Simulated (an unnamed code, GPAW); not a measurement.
# A 5-layer slab of Ca(110) in an electric field

Aim: the dipole that a field along the normal induces in a 5-layer slab of Ca(110).

Main program and level: GPAW 26.7.0 and the unnamed code; unnamed-code plane waves; slab in vacuum with a dipole correction, relaxation; PAW set soft_1, in the first sound run; inputs show where later runs differ.

### 1. Starting point

The cell holds 5 atoms: 5 Ca. Cell: a = 5.580 Å, b = 3.946 Å, c = 23.891 Å, α = 90.0°, β = 90.0°, γ = 90.0°. Vacuum lies along c.

### 2. Relaxing the atoms

Forces are removed first; all later runs use this geometry. The lowest 2 atoms are held at bulk positions and keep their forces.

input.yaml reads:

```yaml
crystal:
  lattice:
    - [5.58, 0.0, 0.0]
    - [0.0, 3.945655839, 0.0]
    - [0.0, 0.0, 23.891311678]
  atoms:
    - { symbol: Ca, position: [0.0, 0.0, 0.3348497608] }
    - { symbol: Ca, position: [0.5, 0.5, 0.4174248804] }
    - { symbol: Ca, position: [0.0, 0.0, 0.5] }
    - { symbol: Ca, position: [0.5, 0.5, 0.5825751196] }
    - { symbol: Ca, position: [0.0, 0.0, 0.6651502392] }
kpoints:
  mp_grid: { grid: [6, 8, 1] }
hamiltonian:
  xc: pbe
  pseudopotentials: { kind: paw, paw: { folder: soft_1 } }
scf:
  occupations: { method: fermi_dirac, width: 0.1 }
efield:
  axis: 3
  dipole_correction: true
  ramp_width: 0.05
relax:
  f_tol: 0.02
  max_steps: 60
  constraints: [{ sites: [0, 1] }]
output:
  write_potential: true
  write_density: true
  volumetric_format: npy
```

On the command line:

```bash
dft run input.yaml --threads 4 --pin off --max-ram 8192MiB --backend cpu --events-out ev --progress --plain --runs-dir out
```

Numbers of over 12 decimals in the logs are rounded to 6 here.

The program printed:

```text
Engine: dft, x86_64-unknown-linux-gnu
Pseudopotentials: kind: paw
Pseudopotential: Ca, paw, valence charge 10, recommended cutoff 420 eV (normal), soft_1/Ca.paw
Functional definition: PBE
  parameter kappa = 0.804
  parameter beta = 0.066725
  exchange = pbe_x(kappa = kappa, mu = beta*pi^2/3)
  correlation = pbe_c(beta = beta)
Crystal: 5 atoms, lattice volume = 526.009 Å³
Basis set: ecut = 420 eV, 10329 PW (Γ), exchange–correlation on 80×54×320 points (8 copies of the dense FFT grid, shifted against one another)
Bands: 30, of which v1, the nominal top of the filled ones, is band 25 counted from 1 (24 counted from 0)
Symmetry: 4 space group operations
k-points: 20 of 48
Non-local potential: Ca, projectors of the file, l = 0: 3, l = 1: 2, l = 2: 2
PAW form: soft (Blöchl's): semilocal exchange-correlation on the pseudo side does not see the compensation charge
PAW one-centre angular grid: Ca, 110 points (default); XC on 64 Gauss nodes
Initial density: superposition of atomic densities (neutral atoms: chi_scale 0, normalization atom)
Initial wavefunctions: pseudopotential atomic-orbital guess
Functional: x = pbe(κ = 0.804, μ = 0.219515), c = pbe(β = 0.066725)
SCF iter   1: F=—  HF=-9084.004295 eV  |F-HF|=—  |Δ(HF+E_count)|=         —  Δρ=9.43e-3  dr2=1.07e1  ethr=3.10e-3  p=0.000 e·Å  D=5.13e-14 V/Å  ΔV_dip=-0.00 eV  dr2_dipole=3.47e-9  V_vac-E_F(+/−)=4.74/4.74 eV  ⟨swp⟩=16.0  Hψ=9001  notcnv=0
efield: sawtooth ramp at fractional position 0.9750 (placed from the atoms, in the widest stretch of the axis that holds none; the zero of the levels goes with the place), width 0.0500; the density the first Hamiltonian is built on has a dipole p = 0.000 e·Å; the dipole correction subtracts the counter field D = 5.13e-14 V/Å, which shifts the + side's vacuum level by -0.00 eV against the − side's; the planar-averaged density in the ramp window peaks in size at 4.4e-8 e/Å³
automatic band count: the SCF goes on with 35 bands, as 30 were too few: the levels above may hold too much charge
preconditioner: auto → LDOS  [metal: Δε(μ)=0.011 eV  Ē_g=2.408 eV  σ=0.100 eV  W_gap=0.03  n_scr=50 (ndim 8)  ℏωp=5.1 eV  f_vac=0.480  D(μ)=6.31/eV (n_scr^D=24)  β→1.0]
SCF iter   2: F=—  HF=-9083.080460 eV  |F-HF|=—  |Δ(HF+E_count)|=   9.24e-1  Δρ=5.50e-3  dr2=1.83e0  ethr=3.10e-3  p=0.000 e·Å  D=8.07e-6 V/Å  ΔV_dip=-0.00 eV  dr2_dipole=2.16e-9  V_vac-E_F(+/−)=2.31/2.31 eV  ⟨swp⟩=4.8  Hψ=1719  notcnv=0
SCF iter   3: F=—  HF=-9082.958298 eV  |F-HF|=—  |Δ(HF+E_count)|=   1.22e-1  Δρ=2.20e-3  dr2=1.98e-1  ethr=3.10e-3  p=-0.000 e·Å  D=-4.92e-6 V/Å  ΔV_dip=0.00 eV  dr2_dipole=5.34e-10  V_vac-E_F(+/−)=3.05/3.05 eV  ⟨swp⟩=3.2  Hψ=1405  notcnv=0
SCF iter   4: F=—  HF=-9082.937959 eV  |F-HF|=—  |Δ(HF+E_count)|=   2.03e-2  Δρ=5.16e-4  dr2=1.06e-2  ethr=3.95e-4  p=-0.000 e·Å  D=-3.78e-6 V/Å  ΔV_dip=0.00 eV  dr2_dipole=1.79e-11  V_vac-E_F(+/−)=2.87/2.87 eV  ⟨swp⟩=1.8  Hψ=864  notcnv=0
SCF iter   5: F=—  HF=-9082.938249 eV  |F-HF|=—  |Δ(HF+E_count)|=   2.90e-4  Δρ=2.11e-4  dr2=2.04e-3  ethr=2.11e-5  p=-0.000 e·Å  D=-1.45e-6 V/Å  ΔV_dip=0.00 eV  dr2_dipole=3.65e-12  V_vac-E_F(+/−)=2.78/2.78 eV  ⟨swp⟩=2.1  Hψ=805  notcnv=0
SCF iter   6: F=—  HF=-9082.938145 eV  |F-HF|=—  |Δ(HF+E_count)|=   1.03e-4  Δρ=7.46e-5  dr2=2.07e-4  ethr=4.08e-6  p=-0.000 e·Å  D=-8.73e-7 V/Å  ΔV_dip=0.00 eV  dr2_dipole=4.81e-12  V_vac-E_F(+/−)=2.81/2.81 eV  ⟨swp⟩=1.6  Hψ=722  notcnv=0
SCF iter   7: F=-9082.938137 eV  HF=-9082.938141 eV  |F-HF|=3.94e-6  |Δ(HF+E_count)|=   4.56e-6  Δρ=3.20e-5  dr2=8.07e-6  ethr=2.00e-8  p=-0.000 e·Å  D=-2.29e-7 V/Å  ΔV_dip=0.00 eV  dr2_dipole=1.85e-12  V_vac-E_F(+/−)=2.82/2.82 eV  ⟨swp⟩=11.4  Hψ=6074  notcnv=0
SCF 1 converged in 7 iterations: F = -9082.938137 eV  dr2 = 8.07e-6
  greatest PAW one-centre occupation: 0.996 electrons in one spin orbital (limit 2), on the Ca atom at site 0 (counted from 0), in its partial waves of l = 0
relax step   1: F+E_penalty+E_count = -9082.93813689 eV  Δ(F+E_penalty+E_count) = +0.000e0 eV  max|allowed force component| = 1.172e-1 eV/Å  Δτ_max = 0.0000 Å  (7 SCF iters, dr2 threshold 1.00e-5 eV, accepted)
Bands: 35, of which v1, the nominal top of the filled ones, is band 25 counted from 1 (24 counted from 0)
Initial density: handed on by an earlier stage of this run
Initial wavefunctions: those handed on with the density
iter 1 solved again at ethr=4.09e-4 eV; its pass at ethr=3.10e-3 eV (dr2=2.05e-1 eV) is discarded
SCF iter   1: F=—  HF=-9082.949924 eV  |F-HF|=—  |Δ(HF+E_count)|=         —  Δρ=9.00e-4  dr2=5.56e-2  ethr=4.09e-4  p=-0.000 e·Å  D=-2.15e-7 V/Å  ΔV_dip=0.00 eV  dr2_dipole=1.09e-2  V_vac-E_F(+/−)=2.83/2.83 eV  ⟨swp⟩=1.0  Hψ=2817  notcnv=0
efield: sawtooth ramp at fractional position 0.9750 (handed on by an earlier solve), width 0.0500; the density the first Hamiltonian is built on has a dipole p = -0.000 e·Å; the dipole correction subtracts the counter field D = -2.15e-7 V/Å, which shifts the + side's vacuum level by +0.00 eV against the − side's; the planar-averaged density in the ramp window peaks in size at 1.8e-6 e/Å³
eigensolver tolerance schedule: the retry pair's looser diagonalisation over-reported the residual by 2.68 of it (diagonalisation noise at 0.69 of the residual, at the tolerance the schedule requests for it); recorded, not acted on — ethr = c·dr2/N_el stays at c = 1.0e-1
preconditioner: auto → LDOS  [metal: Δε(μ)=0.023 eV  Ē_g=2.211 eV  σ=0.100 eV  W_gap=0.06  n_scr=50 (ndim 8)  ℏωp=5.1 eV  f_vac=0.492  D(μ)=7.11/eV (n_scr^D=28)  β→1.0]
SCF iter   2: F=—  HF=-9082.947436 eV  |F-HF|=—  |Δ(HF+E_count)|=   2.49e-3  Δρ=3.57e-4  dr2=2.19e-3  ethr=1.11e-4  p=0.004 e·Å  D=1.49e-3 V/Å  ΔV_dip=-0.04 eV  dr2_dipole=3.88e-4  V_vac-E_F(+/−)=2.79/2.82 eV  ⟨swp⟩=1.5  Hψ=720  notcnv=0
SCF iter   3: F=—  HF=-9082.947333 eV  |F-HF|=—  |Δ(HF+E_count)|=   1.03e-4  Δρ=1.82e-4  dr2=4.80e-4  ethr=4.37e-6  p=0.001 e·Å  D=5.14e-4 V/Å  ΔV_dip=-0.01 eV  dr2_dipole=1.08e-5  V_vac-E_F(+/−)=2.81/2.82 eV  ⟨swp⟩=2.0  Hψ=1082  notcnv=0
SCF iter   4: F=—  HF=-9082.947357 eV  |F-HF|=—  |Δ(HF+E_count)|=   2.48e-5  Δρ=6.66e-5  dr2=5.29e-5  ethr=9.60e-7  p=0.001 e·Å  D=2.62e-4 V/Å  ΔV_dip=-0.01 eV  dr2_dipole=1.33e-9  V_vac-E_F(+/−)=2.82/2.82 eV  ⟨swp⟩=2.0  Hψ=1092  notcnv=0
SCF iter   5: F=—  HF=-9082.947358 eV  |F-HF|=—  |Δ(HF+E_count)|=   1.03e-6  Δρ=1.58e-5  dr2=2.78e-6  ethr=1.06e-7  p=0.000 e·Å  D=7.08e-6 V/Å  ΔV_dip=-0.00 eV  dr2_dipole=1.19e-7  V_vac-E_F(+/−)=2.82/2.82 eV  ⟨swp⟩=2.0  Hψ=1172  notcnv=0
SCF iter   6: F=-9082.947359 eV  HF=-9082.947359 eV  |F-HF|=1.61e-8  |Δ(HF+E_count)|=   4.85e-7  Δρ=4.18e-6  dr2=2.78e-7  ethr=1.72e-9  p=-0.000 e·Å  D=-6.42e-5 V/Å  ΔV_dip=0.00 eV  dr2_dipole=2.73e-8  V_vac-E_F(+/−)=2.82/2.82 eV  ⟨swp⟩=11.9  Hψ=5401  notcnv=0
SCF 2 converged in 6 iterations: F = -9082.947359 eV  dr2 = 2.78e-7
  greatest PAW one-centre occupation: 0.996 electrons in one spin orbital (limit 2), on the Ca atom at site 4 (counted from 0), in its partial waves of l = 0
relax step   2: F+E_penalty+E_count = -9082.94735888 eV  Δ(F+E_penalty+E_count) = -9.222e-3 eV  max|allowed force component| = 7.197e-2 eV/Å  Δτ_max = 0.0932 Å  (6 SCF iters, dr2 threshold 8.59e-7 eV, accepted)
SCF iter   1: F=—  HF=-9082.951604 eV  |F-HF|=—  |Δ(HF+E_count)|=         —  Δρ=1.16e-3  dr2=1.11e-1  ethr=1.81e-3  p=-0.000 e·Å  D=-6.42e-5 V/Å  ΔV_dip=0.00 eV  dr2_dipole=3.21e-2  V_vac-E_F(+/−)=2.84/2.84 eV  ⟨swp⟩=5.9  Hψ=2225  notcnv=0
efield: sawtooth ramp at fractional position 0.9750 (handed on by an earlier solve), width 0.0500; the density the first Hamiltonian is built on has a dipole p = -0.000 e·Å; the dipole correction subtracts the counter field D = -6.42e-5 V/Å, which shifts the + side's vacuum level by +0.00 eV against the − side's; the planar-averaged density in the ramp window peaks in size at 1.8e-6 e/Å³
preconditioner: auto → LDOS  [metal: Δε(μ)=0.007 eV  Ē_g=2.234 eV  σ=0.100 eV  W_gap=0.02  n_scr=50 (ndim 8)  ℏωp=5.1 eV  f_vac=0.497  D(μ)=7.09/eV (n_scr^D=28)  β→1.0]
SCF iter   2: F=—  HF=-9082.952115 eV  |F-HF|=—  |Δ(HF+E_count)|=   5.11e-4  Δρ=5.62e-4  dr2=2.41e-2  ethr=2.21e-4  p=0.002 e·Å  D=8.30e-4 V/Å  ΔV_dip=-0.02 eV  dr2_dipole=1.03e-2  V_vac-E_F(+/−)=2.81/2.83 eV  ⟨swp⟩=1.6  Hψ=876  notcnv=0
SCF iter   3: F=—  HF=-9082.951367 eV  |F-HF|=—  |Δ(HF+E_count)|=   7.48e-4  Δρ=2.08e-4  dr2=1.68e-3  ethr=4.82e-5  p=0.000 e·Å  D=4.29e-5 V/Å  ΔV_dip=-0.00 eV  dr2_dipole=2.86e-4  V_vac-E_F(+/−)=2.83/2.83 eV  ⟨swp⟩=1.0  Hψ=700  notcnv=0
SCF iter   4: F=—  HF=-9082.951438 eV  |F-HF|=—  |Δ(HF+E_count)|=   7.10e-5  Δρ=1.78e-4  dr2=2.20e-4  ethr=3.36e-6  p=-0.000 e·Å  D=-1.08e-4 V/Å  ΔV_dip=0.00 eV  dr2_dipole=5.12e-8  V_vac-E_F(+/−)=2.82/2.82 eV  ⟨swp⟩=2.0  Hψ=1050  notcnv=0
SCF iter   5: F=—  HF=-9082.951368 eV  |F-HF|=—  |Δ(HF+E_count)|=   6.93e-5  Δρ=3.39e-5  dr2=5.15e-5  ethr=4.39e-7  p=-0.001 e·Å  D=-2.21e-4 V/Å  ΔV_dip=0.01 eV  dr2_dipole=1.67e-5  V_vac-E_F(+/−)=2.83/2.82 eV  ⟨swp⟩=2.0  Hψ=1034  notcnv=0
SCF iter   6: F=—  HF=-9082.951435 eV  |F-HF|=—  |Δ(HF+E_count)|=   6.65e-5  Δρ=1.28e-5  dr2=5.07e-6  ethr=1.03e-7  p=-0.001 e·Å  D=-2.81e-4 V/Å  ΔV_dip=0.01 eV  dr2_dipole=1.46e-6  V_vac-E_F(+/−)=2.83/2.82 eV  ⟨swp⟩=1.9  Hψ=733  notcnv=0
SCF iter   7: F=—  HF=-9082.951435 eV  |F-HF|=—  |Δ(HF+E_count)|=   6.36e-9  Δρ=3.00e-6  dr2=2.88e-7  ethr=1.01e-8  p=-0.001 e·Å  D=-2.99e-4 V/Å  ΔV_dip=0.01 eV  dr2_dipole=8.64e-8  V_vac-E_F(+/−)=2.83/2.82 eV  ⟨swp⟩=2.1  Hψ=830  notcnv=0
SCF iter   8: F=-9082.951435 eV  HF=-9082.951435 eV  |F-HF|=1.01e-8  |Δ(HF+E_count)|=   1.46e-8  Δρ=1.35e-6  dr2=1.76e-8  ethr=2.00e-10  p=-0.001 e·Å  D=-3.04e-4 V/Å  ΔV_dip=0.01 eV  dr2_dipole=2.80e-9  V_vac-E_F(+/−)=2.83/2.82 eV  ⟨swp⟩=10.3  Hψ=4639  notcnv=0
SCF 3 converged in 8 iterations: F = -9082.951435 eV  dr2 = 1.76e-8
relax step   3: F+E_penalty+E_count = -9082.95143500 eV  Δ(F+E_penalty+E_count) = -4.076e-3 eV  max|allowed force component| = 8.048e-3 eV/Å  Δτ_max = 0.1261 Å  (8 SCF iters, accepted)
NSCF: frozen V_eff on 20 k-points
the band table was solved once a step of the walk had ended and its energy, with any forces and stress, was formed, with the checks that follow a solve (3876 applications of the Hamiltonian). They found nothing against the state; the energy, forces and stress were not computed again (output.eigenvalues in the input reference)
SCF converged after 8 iterations
Free energy (F): -9082.951435 eV
Harris-Foulkes:  -9082.951435 eV  (|F-HF|=1.01e-8)
Internal energy: -9082.722485 eV  (E = F + TS)
E sigma→0 (E₀):  -9082.836960 eV
Entropy (-TS):   -0.228950 eV (-45.790 meV/atom)
Fermi energy:    0.412944 eV
Dipole field:    D = -0.000260 V/Å  (p = -0.000756 e·Å, saw-weighted, corrected)
Work function:   Φ+ = 2.8304 eV   Φ− = 2.8242 eV
Levels:          The Fermi level and band energies are counted from a zero that moves with the ramp; work functions are not
--- Per-component energies (eV) ---
  E_band       = -1115.278598
  E_kinetic    = 1254.570253
  E_local      = -19210.066926  (includes V_loc(G=0)·N_el)
  E_nonlocal   = 451.263167
  E_hartree    = 8765.726551
  E_xc         = -630.247369
  E_vxc        = -781.519239  (∫ρ·V_xc dr)
  E_paw        = -4326.195286  (= ΣΔE_a)
  E_vpaw       = -360.977355  (= ΣTr[D̂ρ^β])
  E_aug_tail   = -0.000026  (compensation charges beyond the density's cutoff)
  E_efield     = 0.000000  (sawtooth field / dipole correction)
  E_vefield    = -0.001095  (∫n·V_field dr)
  E_ewald      = 4612.227151
  E_smearing   = -0.228950  (= −TS)
  E_closure    = -0.000000  (closes the sum)
  Σ components = -9082.951435   (vs F -9082.951435, Δ=0.00e0)
--- Forces (eV/Å), atoms counted from 1 ---
  atom   1  Ca    -0.00000000     0.00000000     0.08044499
  atom   2  Ca     0.00000000     0.00000000    -0.08781077
  atom   3  Ca     0.00000000     0.00000000    -0.00400310
  atom   4  Ca    -0.00000000     0.00000000     0.00328730
  atom   5  Ca    -0.00000000    -0.00000000     0.00804838
  max |Σ_I F_I| component: 3.32e-5 eV/Å
--- Band table (eV; the first three rows and the last of 20) ---
  k-point 0: bands = [... 21 lower, -2.5037, -1.3075, -0.1019, 0.1630, 0.7474, 0.7540, 1.1500, 1.1905, ... 6 higher]
  k-point 1: bands = [... 21 lower, -2.3383, -1.1548, 0.0198, 0.2804, 0.8162, 0.8219, 1.1119, 1.1467, ... 6 higher]
  k-point 2: bands = [... 21 lower, -1.8638, -0.7324, 0.2997, 0.4998, 0.8899, 0.9254, 1.0385, 1.0581, ... 6 higher]
  k-point 19: bands = [... 21 lower, -0.2722, 0.1892, 0.2541, 0.3301, 0.3612, 0.5227, 0.6528, 1.0232, ... 6 higher]
--- Relaxed structure (3 steps of the walk, 3 accepted, 0 SCFs on fresh bases) ---
  F+E_penalty+E_count = -9082.95143500 eV   max|allowed force component| = 8.048e-3 eV/Å
  atoms:
    - { symbol: Ca, position: [0.0, 0.0, 0.334850] }
    - { symbol: Ca, position: [0.5, 0.500000, 0.417425] }
    - { symbol: Ca, position: [8.159305778275614e-19, 0, 0.496567] }
    - { symbol: Ca, position: [0.5, 0.500000, 0.577548] }
    - { symbol: Ca, position: [2.1819768220056525e-18, 0, 0.655970] }
```

Wall time 21 s (4 threads of Intel Xeon Platinum 8488C (Sapphire Rapids), shared host); peak memory 0.99 GiB; 79 s of CPU time.

Step by step:

```
step  energy less that of the first step (eV)  largest force component (eV/Å)
   1                                   0.0000                          0.1172
   2                                  -0.0092                          0.0720
   3                                  -0.0133                          0.0080
```

The run keeps the 4 symmetry operations that it works with, so distortions that break them were not tested.

The atoms that moved most (Å):

```
atom     dx     dy      dz  length
 Ca5  0.000  0.000  -0.219   0.219
 Ca4  0.000  0.000  -0.120   0.120
 Ca3  0.000  0.000  -0.082   0.082
```

The relaxed structure:

```
Ca
1.0
     5.58000    0.00000    0.00000
     0.00000    3.94566    0.00000
     0.00000    0.00000   23.89131
Ca
5
Direct
  0.00000 0.00000 0.33485
  0.50000 0.50000 0.41742
  0.00000 0.00000 0.49657
  0.50000 0.50000 0.57755
  0.00000 0.00000 0.65597
```

Numbers from this step:

```
free energy             : -9082.9514 eV
smearing term TS        : 0.2289 eV
symmetry operations     : 4
upper work function     : 2.830 eV
lower work function     : 2.824 eV
dipole along the normal : -7.56e-4 e·Å
dipole field            : -2.60e-4 V/Å
vacuum level above      : 3.243 eV
vacuum level below      : 3.237 eV
```

The electrostatic potential energy of an electron (with the applied field's), less the Fermi level, planar mean oscillates, so the rows of the table below give means over windows of 1.94 Å about each position, cut where the curve ends. Its maxima inside the range that stand out by 2 % of the span (Å: eV): 9.0: -0.994, 10.9: -1.17, 12.8: -0.952, 14.8: -1.44. Its minima: 8.1: -5.12, 10.0: -4.85, 11.8: -4.90, 13.7: -4.83, 15.7: -5.19.

The electrostatic potential energy of an electron (with the applied field's), less the Fermi level, planar mean by z; means over each step:

```
z (Å)  electrostatic potential energy of an electron (with the applied field's), less the Fermi level, planar mean (eV)
 0.97                                                                                                              2.82
 2.91                                                                                                              2.82
 4.85                                                                                                              2.73
 6.79                                                                                                             0.413
 8.73                                                                                                             -2.95
10.67                                                                                                             -3.04
12.61                                                                                                             -2.90
14.55                                                                                                             -3.24
16.49                                                                                                             -1.05
18.43                                                                                                              2.65
20.37                                                                                                              2.83
22.31                                                                                                              2.83
```

The valence density, planar mean oscillates, so the rows of the table below give means over windows of 1.94 Å about each position, cut where the curve ends. Its maxima inside the range that stand out by 2 % of the span (Å: e/Å³): 8.1: 0.391, 10.0: 0.404, 11.8: 0.400, 13.7: 0.402, 15.7: 0.395. Its minima: 9.0: 0.0817, 10.9: 0.0904, 12.8: 0.0855, 14.8: 0.0944.

Valence density, planar mean against z; means over each step:

```
z (Å)  valence density, planar mean (e/Å³)
 0.97                               1.1e-6
 2.91                               5.0e-5
 4.85                              0.00159
 6.79                               0.0707
 8.73                                0.226
10.67                                0.242
12.61                                0.236
14.55                                0.246
16.49                                0.146
18.43                              0.00295
20.37                               1.0e-4
22.31                               2.5e-6
```

The relaxation lowered the energy of the cell by 0.0133 eV.

(Part 1 of 3 ends here.)

[Logs are printed without paths, hosts, clocks, repeated set-up lines and the standing remarks that a program may print on its own settings, such as how far it seeks lower states.]

[Hosts, paths, dates, database ids (printed as entryN), source tags and the programs' standing remarks are cut or masked in the printed files.]
